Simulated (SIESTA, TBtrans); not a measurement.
# Transport through 6 layers of VN(001) between V(100) leads (relaxed at zero bias, lead layers held)

Aim: how much does the transmission of 6 layers of VN(001) between V(100) leads (relaxed at zero bias, lead layers held) hang on the level of theory, and what does each level cost? The current runs along the third cell vector; the first and last atoms are layers of the leads.

Method: PBE, numerical atomic orbitals (DZP), PseudoDojo norm-conserving files converted to PSML; other levels are named step by step, in the first sound run; inputs show where later runs differ, in SIESTA 5.4.2 and TBtrans 5.4.2.

Report form: the programs' logs are mostly left out.

## (1) Starting point

The cell holds 28 atoms: 22 V and 6 N. Cell: a = 2.990 Å, b = 2.990 Å, c = 36.775 Å, α = 90.0°, β = 90.0°, γ = 90.0°. Regions: left electrode layer, 6 atoms (6 V); scattering region, 16 atoms (10 V and 6 N); right electrode layer, 6 atoms (6 V). The structure's axis is c.

## (2) Relaxing the channel

Contact distances set the coupling to the leads, so they are relaxed before any transport step; the lead layers are held so that they stay copies of the electrode cell.

Input file RELAX.fdf:

```
SystemLabel RELAX
NumberOfAtoms 28
NumberOfSpecies 2
%block ChemicalSpeciesLabel
  1 23 V
  2 7 N
%endblock ChemicalSpeciesLabel
LatticeConstant 1.0 Ang
%block LatticeVectors
  2.990000 0.000000 0.000000
  0.000000 2.990000 0.000000
  0.000000 0.000000 36.775000
%endblock LatticeVectors
AtomicCoordinatesFormat Ang
%block AtomicCoordinatesAndAtomicSpecies
  0.000000 0.000000 0.747500 1
  1.495000 1.495000 2.242500 1
  0.000000 0.000000 3.737500 1
  1.495000 1.495000 5.232500 1
  0.000000 0.000000 6.727500 1
  1.495000 1.495000 8.222500 1
  0.000000 0.000000 9.717500 1
  1.495000 1.495000 11.212500 1
  1.495000 1.495000 13.312500 2
  0.000000 0.000000 13.312500 1
  0.000000 0.000000 15.342500 2
  1.495000 1.495000 15.342500 1
  1.495000 1.495000 17.372500 2
  0.000000 0.000000 17.372500 1
  0.000000 0.000000 19.402500 2
  1.495000 1.495000 19.402500 1
  1.495000 1.495000 21.432500 2
  0.000000 0.000000 21.432500 1
  0.000000 0.000000 23.462500 2
  1.495000 1.495000 23.462500 1
  0.000000 0.000000 25.562500 1
  1.495000 1.495000 27.057500 1
  0.000000 0.000000 28.552500 1
  1.495000 1.495000 30.047500 1
  0.000000 0.000000 31.542500 1
  1.495000 1.495000 33.037500 1
  0.000000 0.000000 34.532500 1
  1.495000 1.495000 36.027500 1
%endblock AtomicCoordinatesAndAtomicSpecies
XC.Functional GGA
XC.Authors PBE
PAO.BasisSize DZP
PAO.EnergyShift 0.01 Ry
PAO.SplitNorm 0.15
Mesh.Cutoff 200 Ry
ElectronicTemperature 1200 K
Spin non-polarized
MaxSCFIterations 100
SCF.MustConverge false
SCF.DM.Tolerance 0.001
SCF.H.Tolerance 0.01 eV
SCF.Mixer.Method Pulay
SCF.Mixer.Weight 0.1
SCF.Mixer.History 8
WriteMullikenPop 1
%block kgrid.MonkhorstPack
  4 0 0 0.0
  0 4 0 0.0
  0 0 1 0.0
%endblock kgrid.MonkhorstPack
Diag.ParallelOverK true
MD.TypeOfRun Broyden
MD.Steps 14
MD.MaxForceTol 0.1 eV/Ang
MD.MaxDispl 0.15 Ang
Geometry.Must.Converge false
WriteForces true
WriteMDXmol true
%block Geometry.Constraints
  atom [1 -- 6]
  atom [23 -- 28]
%endblock Geometry.Constraints
```

Command:

```bash
$ OMP_NUM_THREADS=1 mpirun -n 4 siesta RELAX.fdf > relax.out
```

Wall time 36 min (4 MPI ranks of Arm Neoverse N1, shared host); peak memory 1.2 GiB.

Step by step:

| step | energy less that of the first step (eV) |
| --- | --- |
| 1 | 0.0000 |
| 2 | -0.1516 |
| 3 | -0.3672 |
| 4 | -0.3756 |
| 5 | -0.4729 |
| 6 | -0.4762 |
| 7 | -0.4862 |
| 8 | -0.4888 |
| 9 | -0.5036 |

The atoms that moved most (Å):

| atom | dx | dy | dz | length |
| --- | --- | --- | --- | --- |
| V18 | 0.000 | 0.000 | 0.168 | 0.168 |
| V12 | 0.000 | 0.000 | -0.168 | 0.168 |
| N19 | 0.000 | 0.000 | 0.152 | 0.152 |
| N9 | 0.000 | 0.000 | -0.152 | 0.152 |
| V16 | 0.000 | 0.000 | -0.079 | 0.079 |
| V14 | 0.000 | 0.000 | 0.078 | 0.078 |
| N15 | 0.000 | 0.000 | 0.074 | 0.074 |
| N13 | 0.000 | 0.000 | -0.073 | 0.073 |

The relaxed structure:

```xyz
28
Lattice="2.9900 0.0000 0.0000 0.0000 2.9900 0.0000 0.0000 0.0000 36.7750" Properties=species:S:1:pos:R:3 pbc="T T T"
V     0.0000    0.0000    0.7475
V     1.4950    1.4950    2.2425
V     0.0000    0.0000    3.7375
V     1.4950    1.4950    5.2325
V     0.0000    0.0000    6.7275
V     1.4950    1.4950    8.2225
V     0.0000    0.0000    9.7621
V     1.4950    1.4950   11.2516
N     1.4950    1.4950   13.1606
V     0.0000    0.0000   13.2704
N     0.0000    0.0000   15.2825
V     1.4950    1.4950   15.1747
N     1.4950    1.4950   17.2991
V     0.0000    0.0000   17.4509
N     0.0000    0.0000   19.4760
V     1.4950    1.4950   19.3240
N     1.4950    1.4950   21.4928
V     0.0000    0.0000   21.6003
N     0.0000    0.0000   23.6144
V     1.4950    1.4950   23.5044
V     0.0000    0.0000   25.5229
V     1.4950    1.4950   27.0127
V     0.0000    0.0000   28.5525
V     1.4950    1.4950   30.0475
V     0.0000    0.0000   31.5425
V     1.4950    1.4950   33.0375
V     0.0000    0.0000   34.5325
V     1.4950    1.4950   36.0275
```

Numbers from this step:

* free energy: -45875.4381 eV
* Fermi energy: -6.012 eV
* orbitals: 496
* largest force component on a free atom: 0.08502 eV/Å
* geometry steps: 10

The path lists 9 of the run's 10 geometries; the energy of the last one is missing from the table. From the first geometry to the last the energy changes by -0.509 eV.

## (3) One principal layer of the lead

This step: PBE, numerical atomic orbitals (DZP), PseudoDojo norm-conserving files converted to PSML; periodic bulk run (SIESTA 5.4.2).

System of this step: principal layer of the lead. The cell holds 6 atoms: 6 V. Its edges and angles: a = 2.990 Å, b = 2.990 Å, c = 8.970 Å, α = 90.0°, β = 90.0°, γ = 90.0°. The structure's axis is c.

First the electrode alone: a periodic run of one principal layer, saved for the self-energies. Its Fermi level is the reference for all that follows.

Input file ELEC.fdf:

```
SystemLabel ELEC
NumberOfAtoms 6
NumberOfSpecies 2
%block ChemicalSpeciesLabel
  1 23 V
  2 7 N
%endblock ChemicalSpeciesLabel
LatticeConstant 1.0 Ang
%block LatticeVectors
  2.990000 0.000000 0.000000
  0.000000 2.990000 0.000000
  0.000000 0.000000 8.970000
%endblock LatticeVectors
AtomicCoordinatesFormat Ang
%block AtomicCoordinatesAndAtomicSpecies
  0.000000 0.000000 0.747500 1
  1.495000 1.495000 2.242500 1
  0.000000 0.000000 3.737500 1
  1.495000 1.495000 5.232500 1
  0.000000 0.000000 6.727500 1
  1.495000 1.495000 8.222500 1
%endblock AtomicCoordinatesAndAtomicSpecies
XC.Functional GGA
XC.Authors PBE
PAO.BasisSize DZP
PAO.EnergyShift 0.01 Ry
PAO.SplitNorm 0.15
Mesh.Cutoff 300 Ry
ElectronicTemperature 300 K
Spin non-polarized
MaxSCFIterations 200
SCF.MustConverge true
SCF.DM.Tolerance 0.0001
SCF.H.Tolerance 0.001 eV
SCF.Mixer.Method Pulay
SCF.Mixer.Weight 0.05
SCF.Mixer.History 10
WriteMullikenPop 1
%block kgrid.MonkhorstPack
  10 0 0 0.0
  0 10 0 0.0
  0 0 12 0.0
%endblock kgrid.MonkhorstPack
Diag.ParallelOverK true
TS.HS.Save true
TS.DE.Save true
```

Command:

```bash
$ OMP_NUM_THREADS=1 mpirun -n 4 siesta ELEC.fdf > periodic.lead.out
```

The job ended after 54 s (4 MPI ranks; peak memory 0.75 GiB).

This step gave:

```yaml
free_energy: -12046.2361 eV
fermi_energy: -6.672 eV
orbitals: 114
largest_coupling_past_the_next_principal_layer: 0 eV
```

SIESTA lists orbital radii in bohr. The longest on the lead's atoms, 7.34 bohr, is 3.88 Å, so two such orbitals overlap up to 7.77 Å; the nearest atoms of layers two apart are 10.68 Å apart. The projectors of the pseudopotentials let the Hamiltonian reach a little farther than the overlap.

A principal layer may touch only the next one. The stored Hamiltonian has no element past the next layer.

## (4) The junction at zero bias, case PBE, DZP, periodic

This step: PBE, numerical atomic orbitals (DZP), PseudoDojo norm-conserving files converted to PSML; periodic run of the junction (SIESTA 5.4.2).

System of this step: 6 layers of VN(001) between V(100) leads as built, then relaxed. The cell holds 28 atoms: 22 V and 6 N. Cell: a = 2.990 Å, b = 2.990 Å, c = 36.775 Å, α = 90.0°, β = 90.0°, γ = 90.0°. Regions: left electrode layer, 6 atoms (6 V); scattering region, 16 atoms (10 V and 6 N); right electrode layer, 6 atoms (6 V). The structure's axis is c.

The junction runs as a periodic cell, and its Hamiltonian is saved for the transmission.

Input file DEV.fdf:

```
SystemLabel DEV
NumberOfAtoms 28
NumberOfSpecies 2
%block ChemicalSpeciesLabel
  1 23 V
  2 7 N
%endblock ChemicalSpeciesLabel
LatticeConstant 1.0 Ang
%block LatticeVectors
  2.990000 0.000000 0.000000
  0.000000 2.990000 0.000000
  0.000000 0.000000 36.775000
%endblock LatticeVectors
AtomicCoordinatesFormat Ang
%block AtomicCoordinatesAndAtomicSpecies
  0.000000 0.000000 0.747500 1
  1.495000 1.495000 2.242500 1
  0.000000 0.000000 3.737500 1
  1.495000 1.495000 5.232500 1
  0.000000 0.000000 6.727500 1
  1.495000 1.495000 8.222500 1
  -0.000000 -0.000000 9.762064 1
  1.495000 1.495000 11.251596 1
  1.495000 1.495000 13.160604 2
  -0.000000 0.000000 13.270366 1
  0.000000 0.000000 15.282459 2
  1.495000 1.495000 15.174716 1
  1.495000 1.495000 17.299081 2
  -0.000000 0.000000 17.450939 1
  -0.000000 -0.000000 19.476011 2
  1.495000 1.495000 19.323991 1
  1.495000 1.495000 21.492751 2
  0.000000 -0.000000 21.600339 1
  0.000000 -0.000000 23.614411 2
  1.495000 1.495000 23.504413 1
  -0.000000 0.000000 25.522887 1
  1.495000 1.495000 27.012729 1
  0.000000 0.000000 28.552500 1
  1.495000 1.495000 30.047500 1
  0.000000 0.000000 31.542500 1
  1.495000 1.495000 33.037500 1
  0.000000 0.000000 34.532500 1
  1.495000 1.495000 36.027500 1
%endblock AtomicCoordinatesAndAtomicSpecies
XC.Functional GGA
XC.Authors PBE
PAO.BasisSize DZP
PAO.EnergyShift 0.01 Ry
PAO.SplitNorm 0.15
Mesh.Cutoff 300 Ry
ElectronicTemperature 300 K
Spin non-polarized
MaxSCFIterations 200
SCF.MustConverge true
SCF.DM.Tolerance 0.0001
SCF.H.Tolerance 0.001 eV
SCF.Mixer.Method Pulay
SCF.Mixer.Weight 0.05
SCF.Mixer.History 10
WriteMullikenPop 1
%block kgrid.MonkhorstPack
  10 0 0 0.0
  0 10 0 0.0
  0 0 2 0.0
%endblock kgrid.MonkhorstPack
%block TS.Elecs
  Left
  Right
%endblock TS.Elecs
%block TS.Elec.Left
  HS ELEC.TSHS
  DM-init bulk
  chemical-potential Left
  semi-inf-direction -A3
  electrode-position 1
  bulk true
  Eta 0.0001 eV
  Out-of-core false
  tbt.Out-of-core false
%endblock TS.Elec.Left
%block TS.Elec.Right
  HS ELEC.TSHS
  DM-init bulk
  chemical-potential Right
  semi-inf-direction +A3
  electrode-position end -1
  bulk true
  Eta 0.0001 eV
  Out-of-core false
  tbt.Out-of-core false
%endblock TS.Elec.Right
%block TS.ChemPots
  Left
  Right
%endblock TS.ChemPots
%block TS.ChemPot.Left
  mu V/2
  contour.eq
    begin
      C-Left
      T-Left
    end
%endblock TS.ChemPot.Left
%block TS.Contour.C-Left
  part circle
  from -90.0 eV + V/2 to -10 kT + V/2
  points 40
  method g-legendre
%endblock TS.Contour.C-Left
%block TS.Contour.T-Left
  part tail
  from prev to inf
  points 10
  method g-fermi
%endblock TS.Contour.T-Left
%block TS.ChemPot.Right
  mu -V/2
  contour.eq
    begin
      C-Right
      T-Right
    end
%endblock TS.ChemPot.Right
%block TS.Contour.C-Right
  part circle
  from -90.0 eV - V/2 to -10 kT - V/2
  points 40
  method g-legendre
%endblock TS.Contour.C-Right
%block TS.Contour.T-Right
  part tail
  from prev to inf
  points 10
  method g-fermi
%endblock TS.Contour.T-Right
TS.Elecs.Neglect.Principal true
TS.Contours.Eq.Pole 2.5 eV
%block TS.Contours.nEq
  neq
%endblock TS.Contours.nEq
%block TS.Contour.nEq.neq
  part line
  from -|V|/2 - 5 kT to |V|/2 + 5 kT
  delta 0.02 eV
  method mid-rule
%endblock TS.Contour.nEq.neq
Diag.ParallelOverK true
SaveElectrostaticPotential true
DM.UseSaveDM true
SolutionMethod diagon
TS.HS.Save true
```

Command:

```bash
$ OMP_NUM_THREADS=1 mpirun -n 4 siesta DEV.fdf > periodic.scf0.out
```

Run time: 20 min. Hardware: 4 MPI ranks; peak memory 1.3 GiB.

Numbers from this step:

- free energy: -45874.3581 eV
- Fermi energy: -5.983 eV
- orbitals: 496
- lead step: 0.01068 eV

This run is periodic; the leads' self-energies come in only at the next step. Counted from each run's Fermi level, the end layer's on-site energies lie 0.011 eV from those of the bulk electrode, a small step on average.

## (5) Transmission at zero bias, case PBE, DZP, periodic

This step: PBE, numerical atomic orbitals (DZP), PseudoDojo norm-conserving files converted to PSML; Hamiltonian of the periodic cell between leads' self-energies (TBtrans 5.4.2).

With the Hamiltonian fixed, the transmission follows on an energy grid along the real axis; no further self-consistency is needed.

Input file TBT.fdf:

```
TS.Voltage 0 eV
TBT.HS DEV.TSHS
%block TBT.k
  18 0 0 0.0
  0 18 0 0.0
  0 0 1 0.0
%endblock TBT.k
%block TBT.Contour.line
  from -1.02 eV to 1.02 eV
  delta 0.04 eV
  method mid-rule
%endblock TBT.Contour.line
TBT.T.Bulk true
TBT.DOS.Gf true
TBT.T.Eig 0
TBT.Elecs.Eta 0.0001 eV
%include DEV.fdf
```

Command:

```bash
$ OMP_NUM_THREADS=1 mpirun -n 4 tbtrans TBT.fdf > periodic.tbt0.out
```

Run time: 8.9 min. Hardware: 4 MPI ranks; peak memory 0.23 GiB.

This step gave:

```yaml
transmission_at_the_fermi_level: 0.3376
open_channels_of_the_lead: 2.537
conductance: 0.3239 G₀
conductance_per_area: 2.81e14 S/m²
```

One spin. The transmission by energy, zero at the Fermi level:

| energy (eV) | transmission |
| --- | --- |
| -1.000 | 0.265 |
| -0.920 | 0.286 |
| -0.800 | 0.299 |
| -0.720 | 0.291 |
| -0.640 | 0.341 |
| -0.600 | 0.290 |
| -0.520 | 0.265 |
| -0.440 | 0.285 |
| -0.320 | 0.236 |
| -0.240 | 0.272 |
| -0.160 | 0.327 |
| -0.040 | 0.276 |
| 0.000 | 0.338 |
| 0.040 | 0.354 |
| 0.080 | 0.379 |
| 0.160 | 0.304 |
| 0.240 | 0.367 |
| 0.320 | 0.290 |
| 0.360 | 0.319 |
| 0.440 | 0.219 |
| 0.520 | 0.164 |
| 0.600 | 0.214 |
| 0.720 | 0.181 |
| 0.800 | 0.177 |
| 0.920 | 0.186 |
| 1.000 | 0.196 |

At the mean Fermi level; k in fractions of b1, b2. Transmission by k, the first 40 of 164 rows:

| k1 | k2 | weight | t |
| --- | --- | --- | --- |
| -0.4444 | 0 | 0.006173 | 0.5136 |
| -0.3889 | 0 | 0.006173 | 0.9046 |
| -0.3333 | 0 | 0.006173 | 1.034 |
| -0.2778 | 0 | 0.006173 | 1.516 |
| -0.2222 | 0 | 0.006173 | 1.658 |
| -0.1667 | 0 | 0.006173 | 0.5481 |
| -0.1111 | 0 | 0.006173 | 0.1222 |
| -0.05556 | 0 | 0.006173 | 7.79e-5 |
| 0 | 0 | 0.003086 | 6.93e-8 |
| 0.5 | 0 | 0.003086 | 0.6166 |
| -0.4444 | 0.05556 | 0.006173 | 0.7147 |
| -0.3889 | 0.05556 | 0.006173 | 0.6641 |
| -0.3333 | 0.05556 | 0.006173 | 0.3705 |
| -0.2778 | 0.05556 | 0.006173 | 1.558 |
| -0.2222 | 0.05556 | 0.006173 | 0.4661 |
| -0.1667 | 0.05556 | 0.006173 | 1.042 |
| -0.1111 | 0.05556 | 0.006173 | 0.07389 |
| -0.05556 | 0.05556 | 0.006173 | 2.66e-4 |
| 0 | 0.05556 | 0.006173 | 7.79e-5 |
| 0.05556 | 0.05556 | 0.006173 | 2.66e-4 |
| 0.1111 | 0.05556 | 0.006173 | 0.07389 |
| 0.1667 | 0.05556 | 0.006173 | 1.042 |
| 0.2222 | 0.05556 | 0.006173 | 0.4661 |
| 0.2778 | 0.05556 | 0.006173 | 1.558 |
| 0.3333 | 0.05556 | 0.006173 | 0.3705 |
| 0.3889 | 0.05556 | 0.006173 | 0.6641 |
| 0.4444 | 0.05556 | 0.006173 | 0.7147 |
| 0.5 | 0.05556 | 0.006173 | 1.368 |
| -0.4444 | 0.1111 | 0.006173 | 0.9639 |
| -0.3889 | 0.1111 | 0.006173 | 0.05572 |
| -0.3333 | 0.1111 | 0.006173 | 0.06605 |
| -0.2778 | 0.1111 | 0.006173 | 0.01035 |
| -0.2222 | 0.1111 | 0.006173 | 0.06873 |
| -0.1667 | 0.1111 | 0.006173 | 0.1956 |
| -0.1111 | 0.1111 | 0.006173 | 0.204 |
| -0.05556 | 0.1111 | 0.006173 | 0.07389 |
| 0 | 0.1111 | 0.006173 | 0.1222 |
| 0.05556 | 0.1111 | 0.006173 | 0.07389 |
| 0.1111 | 0.1111 | 0.006173 | 0.204 |
| 0.1667 | 0.1111 | 0.006173 | 0.1956 |

Mulliken DOS an atom, one spin over height of the atomic layer and energy from the Fermi level.

Ten even steps from '0' (0.1 states/eV) to '9' (7.6 states/eV), each cell a mean:
```
9000000001
1000000000
3111101111
0000000002
1000000002
1001111001
2000000002
1000000015
1000000002
2000000002
2000000002
2000000002
2000000002
2100000002
2100000001
1000000001
1000000011
1100000011
1100000011
2100000011
1000000011
1000000001
```
Columns: height of the atomic layer (Å) from 9.76 to 27.0 (not evenly spaced); rows upwards: energy from the Fermi level (eV) from -1 to 1.

One spin. The open channels of the lead by energy, zero at the Fermi level:

energy (eV), open channels of the lead and a bar from the least value:
```
   -1.000       1.92 ###############
   -0.920       2.00 ################
   -0.800       2.13 ##################
   -0.720       2.22 ####################
   -0.600       2.10 ##################
   -0.520       2.30 #####################
   -0.440       2.18 ###################
   -0.320       2.57 ##########################
   -0.240       2.85 ##############################
   -0.160       2.84 ##############################
   -0.040       2.62 ##########################
    0.000       2.54 #########################
    0.040       2.39 #######################
    0.160       2.18 ###################
    0.240       1.98 ################
    0.320       1.71 ###########
    0.440       1.23 ####
    0.520       1.20 ###
    0.600       1.17 ###
    0.720       1.05 #
    0.800       1.08 #
    0.920       1.07 #
    1.000       1.01
```

One spin; device region. Density of states, device against energy, zero at the Fermi level; read off at these points:

energy (eV), density of states, device (states/eV) and a bar from the least value:
```
   -1.000        7.7 ###
   -0.920        7.8 ###
   -0.880        7.4 ##
   -0.800        9.2 #####
   -0.720        7.9 ###
   -0.640        8.6 ####
   -0.600        7.2 ##
   -0.520        7.1 ##
   -0.440        7.2 ##
   -0.360        7.4 ##
   -0.320        6.6 #
   -0.240        7.8 ###
   -0.160        9.4 #####
   -0.120        8.4 ###
   -0.040        7.7 ###
    0.000        8.7 ####
    0.040        9.1 ####
    0.080       15.4 ############
    0.120        8.4 ###
    0.160       10.1 ######
    0.240        8.9 ####
    0.320        9.5 #####
    0.360       22.0 #####################
    0.440       11.3 #######
    0.520       18.9 #################
    0.600        9.2 ####
    0.640        9.5 #####
    0.720        6.2 #
    0.760       29.5 ##############################
    0.800       10.0 #####
    0.880        6.7 #
    0.920        5.6 
    0.960       26.5 ##########################
    1.000        6.5 #
```

The conductance is 0.324 G0. By hand: With G0 = 2e²/h = 77.48 µS, G = 0.324 × 77.48 µS = 25.1 µS, a resistance of 39.8 kΩ a cell. Per area that is a resistance of 0.00356 Ω µm², or 3.11 fΩ m² once the contact resistance of the lead's 2.526 channels (thermal mean) is taken off.

[end of part 1 of 2]

[Logs are printed without paths, hosts, clocks, repeated set-up lines and the standing remarks that a program may print on its own settings, such as how far it seeks lower states.]

[Hosts, paths, dates, database ids (printed as entryN), source tags and the programs' standing remarks are cut or masked in the printed files.]
